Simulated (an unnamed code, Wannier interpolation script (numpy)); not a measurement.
# Is honeycomb Sn sheet capped with Br on both sides topological?

Aim: the topological invariants of the filled bands of honeycomb Sn sheet capped with Br on both sides with spin–orbit coupling.

Main program and level: unnamed code; PBE, plane waves, spinors with spin–orbit coupling.

Most raw output is cut from this account.

### 1. Set-up

The cell holds 4 atoms: 2 Sn and 2 Br. Its edges and angles: a = 5.021 Å, b = 5.021 Å, c = 18.680 Å, α = 90.0°, β = 90.0°, γ = 120.0°. own sheet built from covalent radii, 13 A of vacuum; start for a relaxation. Vacuum lies along c.

 

### 2. Coarse relaxation

The built sheet is only a guess, so atoms and in-plane cell are relaxed first, cheaply: no spin–orbit coupling and a coarse mesh. The height of the cell is held.

File input.yaml:

```yaml
crystal:
  lattice:
    - [5.020776, 0.0, 0.0]
    - [-2.510388, 4.348119, 0.0]
    - [0.0, 0.0, 18.68]
  atoms:
    - { symbol: Sn, position: [0.33333333, 0.66666667, 0.5133833] }
    - { symbol: Sn, position: [0.66666667, 0.33333333, 0.4866167] }
    - { symbol: Br, position: [0.33333333, 0.66666667, 0.65203426] }
    - { symbol: Br, position: [0.66666667, 0.33333333, 0.34796574] }
kpoints:
  mp_grid: { grid: [4, 4, 1] }
scf:
  occupations: { method: fermi_dirac, width: 0.05 }
  max_iter: 100
hamiltonian:
  xc: pbe
relax:
  adjacent_minimum: "off"
  f_tol: 0.05
  max_steps: 40
  cell: { fix: [c, alpha, beta] }
```

On the command line:

```
dft run input.yaml --threads 4 --pin off --max-ram 10240MiB --backend cpu --events-out ev --progress --plain --runs-dir out
```

It took 3.6 s on 4 threads of AMD EPYC 9R14 (Zen 4), shared host; peak memory 0.68 GiB.

Relaxation path:

| step | energy less that of the first step (eV) | largest force component (eV/Å) | pressure (GPa) | volume (Å³) |
| --- | --- | --- | --- | --- |
| 1 | 0.0000 | 0.6415 | -0.27 | 407.80 |
| 2 | 0.0172 | 0.5046 | -0.27 | 404.92 |
| 3 | -0.0431 | 0.0962 | 0.03 | 404.23 |
| 4 | -0.0454 | 0.0201 | -0.05 | 401.97 |
| 5 | -0.0459 | 0.0057 | -0.02 | 400.82 |
| 6* | -0.0456 | 0.0056 | -0.02 | 400.82 |

Relaxation steps marked * repeat the geometry before them on a plane-wave basis chosen anew for their cell, so energy and pressure can jump there. Relaxation step 2 was tried and not accepted.

Forces are held to the 12 operations that the run works with; a distortion that breaks them can't arise in this run.

| cell as run | before | after | change |
| --- | --- | --- | --- |
| a (Å) | 5.021 | 4.978 | -0.9 % |
| b (Å) | 5.021 | 4.978 | -0.9 % |

The atoms that moved most (Å, along periodic axes as changes of fractional coordinates times the final cell, across vacuum about the mean position):

| atom | dx | dy | dz | length |
| --- | --- | --- | --- | --- |
| Sn1 | 0.000 | 0.000 | 0.083 | 0.083 |
| Sn2 | 0.000 | 0.000 | -0.083 | 0.083 |
| Br4 | 0.000 | 0.000 | -0.026 | 0.026 |
| Br3 | 0.000 | 0.000 | 0.026 | 0.026 |

### 3. Relaxation

A finer mesh and a tighter force limit carry the relaxation on; a new start also renews the basis for the changed cell.

File input.yaml:

```yaml
crystal:
  lattice:
    - [4.9776332788, 0.0, 0.0]
    - [-2.4888166394, 4.3107568701, 0.0]
    - [0.0, 0.0, 18.68]
  atoms:
    - { symbol: Sn, position: [0.3333333333, 0.6666666667, 0.5178290974] }
    - { symbol: Sn, position: [0.6666666667, 0.3333333333, 0.4821709026] }
    - { symbol: Br, position: [0.3333333333, 0.6666666667, 0.6534268247] }
    - { symbol: Br, position: [0.6666666667, 0.3333333333, 0.3465731753] }
kpoints:
  mp_grid: { grid: [6, 6, 1] }
scf:
  occupations: { method: fermi_dirac, width: 0.05 }
  max_iter: 100
hamiltonian:
  xc: pbe
relax:
  adjacent_minimum: "off"
  f_tol: 0.01
  max_steps: 60
  cell: { fix: [c, alpha, beta] }
```

Elapsed: 4.6 s, on 4 threads; peak memory 0.76 GiB.

Step by step:

| step | energy less that of the first step (eV) | largest force component (eV/Å) | pressure (GPa) | volume (Å³) |
| --- | --- | --- | --- | --- |
| 1 | 0.0000 | 0.0404 | -0.09 | 400.82 |
| 2 | 0.0033 | 0.1280 | -0.14 | 396.25 |
| 3 | -0.0029 | 0.0538 | -0.02 | 396.19 |
| 4 | -0.0038 | 0.0105 | -0.02 | 393.53 |
| 5 | -0.0039 | 0.0004 | 0.00 | 393.17 |
| 6* | -0.0035 | 0.0006 | 0.00 | 393.17 |

Relaxation steps marked * repeat the geometry before them on a plane-wave basis chosen anew for their cell, so energy and pressure can jump there. Relaxation step 2 was tried and not accepted.

The run keeps the 12 symmetry operations that it works with, so distortions that break them were not tested.

| cell as run | before | after | change |
| --- | --- | --- | --- |
| a (Å) | 4.978 | 4.930 | -1.0 % |
| b (Å) | 4.978 | 4.930 | -1.0 % |

The atoms that moved most (Å, along periodic axes as changes of fractional coordinates times the final cell, across vacuum about the mean position):

| atom | dx | dy | dz | length |
| --- | --- | --- | --- | --- |
| Sn2 | 0.000 | 0.000 | -0.016 | 0.016 |
| Sn1 | 0.000 | 0.000 | 0.016 | 0.016 |
| Br3 | 0.000 | 0.000 | 0.013 | 0.013 |
| Br4 | 0.000 | 0.000 | -0.013 | 0.013 |

Final coordinates:

```cif
data_structure
_symmetry_space_group_name_H-M 'P 1'
_symmetry_Int_Tables_number 1
_cell_length_a 4.9299
_cell_length_b 4.9299
_cell_length_c 18.6800
_cell_angle_alpha 90.000
_cell_angle_beta 90.000
_cell_angle_gamma 120.000
_cell_volume 393.17
loop_
_atom_site_label
_atom_site_type_symbol
_atom_site_fract_x
_atom_site_fract_y
_atom_site_fract_z
_atom_site_occupancy
Sn1 Sn 0.33333 0.66667 0.51870 1
Sn2 Sn 0.66667 0.33333 0.48130 1
Br3 Br 0.33333 0.66667 0.65410 1
Br4 Br 0.66667 0.33333 0.34590 1
```

The relaxations use PAW potentials, the runs below norm-conserving ones.

### 4. Self-consistent run, the unnamed code

Spin–orbit coupling can change the order of the bands, so the run uses two-component states.

File input.yaml:

```yaml
crystal:
  lattice:
    - [4.9299006219, 0.0, 0.0]
    - [-2.4649503109, 4.2694191767, 0.0]
    - [0.0, 0.0, 18.68]
  atoms:
    - { symbol: Sn, position: [0.3333333333, 0.6666666667, 0.51870388] }
    - { symbol: Sn, position: [0.6666666667, 0.3333333333, 0.48129612] }
    - { symbol: Br, position: [0.3333333333, 0.6666666667, 0.6541015123] }
    - { symbol: Br, position: [0.6666666667, 0.3333333333, 0.3458984877] }
kpoints:
  mp_grid: { grid: [5, 5, 1] }
  band_path:
    path:
      - [0.0, 0.0, 0.0]
      - [0.5, 0.0, 0.0]
      - [0.3333333333, 0.3333333333, 0.0]
      - [0.0, 0.0, 0.0]
    npoints: 15
scf:
  occupations: { method: fermi_dirac, width: 0.05 }
  n_extra_bands: 12
  max_iter: 120
hamiltonian:
  xc: pbe
  pseudopotentials: { kind: nc_fr }
magnetization:
  noncollinear: true
  spin_orbit: true
basis:
  ecutwfc: "550 eV"
output:
  write_bands: true
  eigenvalues: true
checkpoint:
  write: ck
```

Elapsed: 33 s, on 4 threads; peak memory 2.5 GiB; 2.1 min of CPU time.

This step gave:

- Fermi energy: -2.239 eV
- gap, the smaller of mesh and path: 0.306 eV

The run, held to time reversal, converged; its Fermi energy lies at -2.24 eV on this program's zero.

The cutoff lies under the one recommended for these potentials, to save time; total energies need not be converged at it.

### 5. Topological invariants

The run restarts from the converged density, follows the filled states over planes of the zone, and reads parities where the symmetry of the state allows it.

input.yaml, the sections that differ from step 4:

```yaml
kpoints:
  mp_grid: { grid: [5, 5, 1] }
checkpoint:
  read: ck
output:
  topological_invariants: true
# crystal, scf, hamiltonian, magnetization, basis: as in step 4
```

Run time: 23 s. Hardware: 4 threads; peak memory 1.9 GiB; 80 s of CPU time.

Planes of the zone:

| normal | place | result |
| --- | --- | --- |
| b3 | centre | ν = 1 |

Odd-parity filled bands at the time-reversal-invariant points:

| k | odd bands |
| --- | --- |
| (0.0, 0.0, 0.0) | 20 |
| (0.0, 0.5, 0.0) | 22 |
| (0.5, 0.0, 0.0) | 22 |
| (0.5, 0.5, 0.0) | 22 |

The Z₂ index is 1: the filled bands are those of a quantum spin Hall system, with protected edge states across the direct gap.

### 6. Results

```
direct gap between filled and empty bands : open
Z₂ index of the sheet                     : 1
```

**Reading.** The Z₂ index is 1: the filled bands are those of a quantum spin Hall system, with protected edge states across the direct gap. Semilocal functionals can invert narrow gaps falsely.

[Logs and program files are shortened in this print: banners, set-up blocks, solver, clock and traceback lines can be left out without a mark of their own.]

[Logs are printed without paths, hosts, clocks, repeated set-up lines and the standing remarks that a program may print on its own settings, such as how far it seeks lower states.]

[Hosts, paths, dates, database ids (printed as entryN), source tags and the programs' standing remarks are cut or masked in the printed files.]

[Where a cell is said to come from a database of computed structures, the database is the Materials Project.]

[Lattice constants of own cells that a recipe calls measured were typed without a cited source.]
